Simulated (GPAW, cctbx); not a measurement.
# How far are the atoms of TePt from free atoms?

Question: by how much does bonding change the X-ray structure factors of TePt, how firmly does DFT give the change, and what does a routine refinement make of it?

The structure was built from the NiAs structure type, with a starting volume within about 10 % of a database entry's, and then relaxed; it need not be the stable form. All numbers below are calculated.

**1. Find the equilibrium geometry**

The density hangs on the geometry, so cell and atoms are relaxed first, with the symmetry held. The cutoff is set higher than for the density because stress converges slowly with plane waves.

Settings: GPAW 26.7.0, PBE, 570 eV, 5×5×3 k-points (along the axes of the calculation cell), Fermi–Dirac width 0.1 eV, BFGS to 0.03 eV/Å.

```text
cell
1.0
     4.094089904    0.000000000    0.000000000
    -2.047044952    3.545585862    0.000000000
     0.000000000    0.000000000    6.085967440
Te Pt
2 2
Direct
0.000000000 0.000000000 0.000000000
0.000000000 0.000000000 0.500000000
0.333333333 0.666666667 0.250000000
0.666666667 0.333333333 0.750000000
```

```console
$ OMP_NUM_THREADS=1 mpirun -n 4 gpaw python run.py > gpaw.log
```

```text
BFGS:    0      -18.841990        1.629219
BFGS:    1      -18.878817        1.489537
BFGS:    2      -19.053249        0.664237
BFGS:    3      -19.141025        0.831095
...
BFGS:    7      -19.378375        0.584624
BFGS:    8      -19.409562        0.061079
BFGS:    9      -19.410253        0.009384
cell  3.7321 3.7321 7.2518  90.00 90.00 120.00
volume 87.473 A^3, largest force 0.000 eV/A, largest stress 0.07 GPa
```

The cell moved far, while the k-mesh and basis were chosen for the start, so the final shape may be somewhat biased.

After 9 steps the volume has changed by -1.0 % and the energy by -0.568 eV; the largest stress left is 0.07 GPa. It took 2 min on 4 cores of Arm Neoverse N1 (shared host), peak memory 0.92 GiB.

Relaxed structure: P6_3/mmc (no. 194), a = 3.7321 Å, b = 3.7321 Å, c = 7.2518 Å, α = 90.00°, β = 90.00°, γ = 120.00°.

| atom | mult. | x | y | z |
| --- | --- | --- | --- | --- |
| Pt1 | 2 | 1/3 | 2/3 | 1/4 |
| Te1 | 2 | 0 | 0 | 0 |

**2. Density and charge transfer**

X-rays see the whole electron density, so the PAW density is rebuilt with its core regions. Subtracting spherical free atoms from the same code cancels the cores and leaves the deformation density Δρ, the part due to bonding.

Settings: PBE, 450 eV, 7×7×3 k-points (along the axes of the calculation cell), Fermi–Dirac width 0.1 eV; primitive cell of 4 atoms.

```console
$ OMP_NUM_THREADS=1 mpirun -n 4 gpaw python run.py > gpaw.log
```

```text
|iter:   1|       0s |  -19.638657 | +0.25 |       |
|iter:   2|       1s |  -19.597850 | -1.89 | -1.31 |
|iter:   3|       2s |  -19.337657 | -1.92 | -1.34 |
...
|iter:   7|       6s |  -19.332827c| -5.95 | -3.52 |
|iter:   8|       7s |  -19.332827c| -6.59 | -3.97 |
|iter:   9|       8s |  -19.332826c| -7.51c| -4.93c|
```

```text
grid (40, 40, 72)  electrons 260.000  moved by bonding 0.753 e
deformation density beyond 0.5 A of the nuclei: max 0.119, min -0.187 e/A^3
atom        x       y       z   Voronoi charge  moment
Pt1    0.3333  0.6667  0.2500     -0.111       0.00
Pt2    0.6667  0.3333  0.7500     -0.111       0.00
Te3    0.0000  0.0000  0.0000      0.111       0.00
Te4    0.0000  0.0000  0.5000      0.111       0.00
mean inner potential of superposed free atoms 23.880 V
total magnetic moment 0.000 muB
```

Deformation density in a plane through the shortest contact of the Pt atom at the origin, in 0.01 e/Å³ (clipped at ±99); x from -1.6 to 4.4 Å, y from 2.4 down to -2.4 Å:

```text
  0  -1  -2  -4  -3   .  -2  -4  -2   0   1   0   0   0   0   0
 -1  -1  -2  -2  -1  -1  -4  -5  -2   0   1   1   0   0  -1  -1
 -1  -1   0   2   4   3   0  -2  -1   0   0   0   0  -1  -1  -1
  0   1   2   3   4   5   3   0  -1  -2  -2  -2  -2  -2  -1   1
  1   2   1   2  -5   1   2   2   0  -4  -5  -4  -4  -3   0   2
  1   1   0   9   .   2   2   4   2  -3  -3   .  -2  -2   3   4
  1   0  -7   .   .   .  -5   5   4  -1   .   .   .  -1   4   5
  0   0   1   1   .  10   0   4   3  -2  -2   .  -3  -3   2   4
  0   1   0  -2  -7   2   1   2   0  -3  -4  -4  -5  -4  -1   2
  0   0   1   0   0   2   2   1  -1  -2  -2  -2  -2  -2  -1   0
  0   0   0   1   1   1   0  -1  -1  -1   0   0   0   0  -1  -2
  0   0  -1   0   0   0   0  -1  -1   0   0   1   1   0  -2  -4
  0  -1  -1  -1   0   1   1   0   0   0   0   0   1   0  -2  -4
```

Atoms in or within 0.15 Å of the plane: Pt (0.0, 0.0), Te (2.8, 0.0) Å. Dots mark points within about 0.45 Å of a nucleus; large values next to them are atomic features.

Pt gains most (-0.11 e) and Te loses most (+0.11 e), as electronegativity suggests. Such charges fall far short of formal ones, since overlapping free atoms already put density on their neighbours. Along the shortest contact from the Pt atom at the map's origin, Pt–Te at 2.82 Å, Δρ is +0.06 e/Å³ at the midpoint: a modest build-up. Point values carry grid noise of about 0.01 e/Å³. The run needed 9 iterations, 17 s.

**3. Structure factors**

The Fourier components of Δρ, added to those of the free atoms, give the static X-ray structure factors; the Mott–Bethe relation turns them into the Fourier components V of the potential that fast electrons feel.

```text
static structure factors of the conventional cell: F in electrons, V (Mott-Bethe) in volts
   h  k  l      d  |F| table  |F| free   |F| DFT   change   |V| free  |V| DFT  change %
   0  0  2  3.6259    51.281    51.104    51.251    0.147     0.617    0.516    -16.4
   1  0  0  3.2321    19.111    19.223    19.154   -0.070     3.709    3.748      1.0
   1  0  1  2.9522   119.115   119.036   118.961   -0.074     7.336    7.370      0.5
   1  0  2  2.4127   148.058   148.075   147.892   -0.183    10.348   10.403      0.5
   1  0  3  1.9358   106.860   106.761   106.533   -0.228     5.564    5.609      0.8
   1  1  0  1.8661   197.397   197.299   197.016   -0.284    11.440   11.492      0.5
   0  0  4  1.8130   195.395   195.285   195.037   -0.248    11.145   11.188      0.4
   1  1  2  1.6592    44.999    44.850    44.673   -0.176     1.031    1.057      2.5
   2  0  0  1.6160    13.287    13.360    13.323   -0.036     1.730    1.735      0.3
   1  0  4  1.5812    13.100    13.169    13.205    0.036     1.681    1.676     -0.3
   2  0  1  1.5774    99.416    99.290    99.084   -0.206     4.669    4.695      0.6
   2  0  2  1.4761   124.284   124.201   124.267    0.066     6.599    6.591     -0.1
   2  0  3  1.3435    92.957    92.871    92.946    0.075     3.994    3.987     -0.2
   1  0  5  1.3232    92.322    92.243    92.337    0.094     3.932    3.923     -0.2
```

The largest X-ray change is -0.28 e on 110, 0.1 % of |F|. For electrons V goes as (Z − F)/g², so a change of F counts against Z − F, which is small at low angle and wherever the atoms' terms cancel: |V| of 002 moves by -16.4 % (0.62 to 0.52 V) against +0.3 % in |F|. The last three rows still change by up to 0.09 e; the table stops while the angles are still low. The tabulated Hartree–Fock atoms differ from the free DFT atoms by up to 0.18 e, so the choice of reference atom matters too.

**4. How cheap can the run be?**

Cutoff and k-mesh: one is changed at a time, to find what the result needs.

```csv
run,ΔF 110 (e),ΔF 004 (e),ΔF 103 (e),q(Pt) (e),moved (e),time
450 eV 7×7×3,-0.284,-0.248,-0.228,-0.111,0.753,17 s
250 eV 7×7×3,-0.298,-0.260,-0.244,-0.100,0.831,14 s
350 eV 7×7×3,-0.287,-0.250,-0.230,-0.114,0.770,15 s
750 eV 7×7×3,-0.285,-0.249,-0.228,-0.116,0.761,30 s
450 eV 2×2×1,-0.334,-0.460,-0.261,-0.153,0.908,12 s
450 eV 4×4×2,-0.272,-0.225,-0.222,-0.117,0.763,13 s
```

Within 0.01 e of the base on all three: 350 eV 7×7×3 and 750 eV 7×7×3. The largest error, 0.212 e, comes with 450 eV 2×2×1. The moved charge is off by up to 21 % among these runs. Times are from shared hosts.

**5. Refining ordinary atoms against data with bonding**

Routine crystallography fits spherical atoms. To see the bias, intensities are simulated from tabulated atoms plus the DFT change ΔF, so that bonding alone can misfit (5394 reflections of the full sphere, merged to the counts below, to 0.4 Å, 0.5 % proportional noise plus counting noise, assumed isotropic U as listed, Δρ smeared by the mean U) and refined with cctbx over different ranges.

| range | data | R1 | GooF | U Pt1 (true 0.0068) | U Te1 (true 0.008) | largest shift (Å) | Δρ max, min (e/Å³) |
| --- | --- | --- | --- | --- | --- | --- | --- |
| all data | 313 | 0.0028 | 1.00 | 0.0068 | 0.0080 | 0.0000 | 0.42, -0.69 |
| low resolution, d > 0.84 | 44 | 0.0017 | 0.95 | 0.0068 | 0.0080 | 0.0000 | 0.10, -0.13 |
| high order, d < 0.75 | 257 | 0.0034 | 1.01 | 0.0068 | 0.0080 | 0.0000 | 0.30, -0.58 |
| occupancies free, d > 0.7 | 71 | 0.0019 | 1.06 | 0.0068 | 0.0080 | 0.0000 | 0.15, -0.21 |

With all data GooF is 1.00, so at this noise the bonding hardly shows; the top residual peak lies 1.71 Å from Pt and 2.16 Å from Te. No U is off by more than 3 s.u. at low resolution. Symmetry fixes every coordinate, so the shifts are zero by construction. With Pt1 held at 1 and the scale free, the other occupancies refine to Te1 1.001(0.001), within three s.u. of full.

**6. Answer**

Bonding moves 0.75 e in the primitive cell of TePt and changes the structure factors of the conventional cell in the table above by at most 0.28 e (110, 0.1 %), and among reflections above 2 % of the strongest by up to 0.4 % (112). The shortest bond, Pt–Te, has Δρ = +0.06 e/Å³ at its midpoint. Within 0.01 e of the base on all three: 350 eV 7×7×3 and 750 eV 7×7×3. The largest error, 0.212 e, comes with 450 eV 2×2×1. The moved charge is off by up to 21 % among these runs. With all data GooF is 1.00, so at this noise the bonding hardly shows. Limits: static density, frozen cores, no spin–orbit coupling.

[Outputs are excerpts: Python notices, other lines and further rows are left out; steps that failed or that the build refused (PBEsol, TPSS) are not shown.]

[Logs are printed without paths, hosts, clocks, repeated set-up lines and the standing remarks that a program may print on its own settings, such as how far it seeks lower states.]
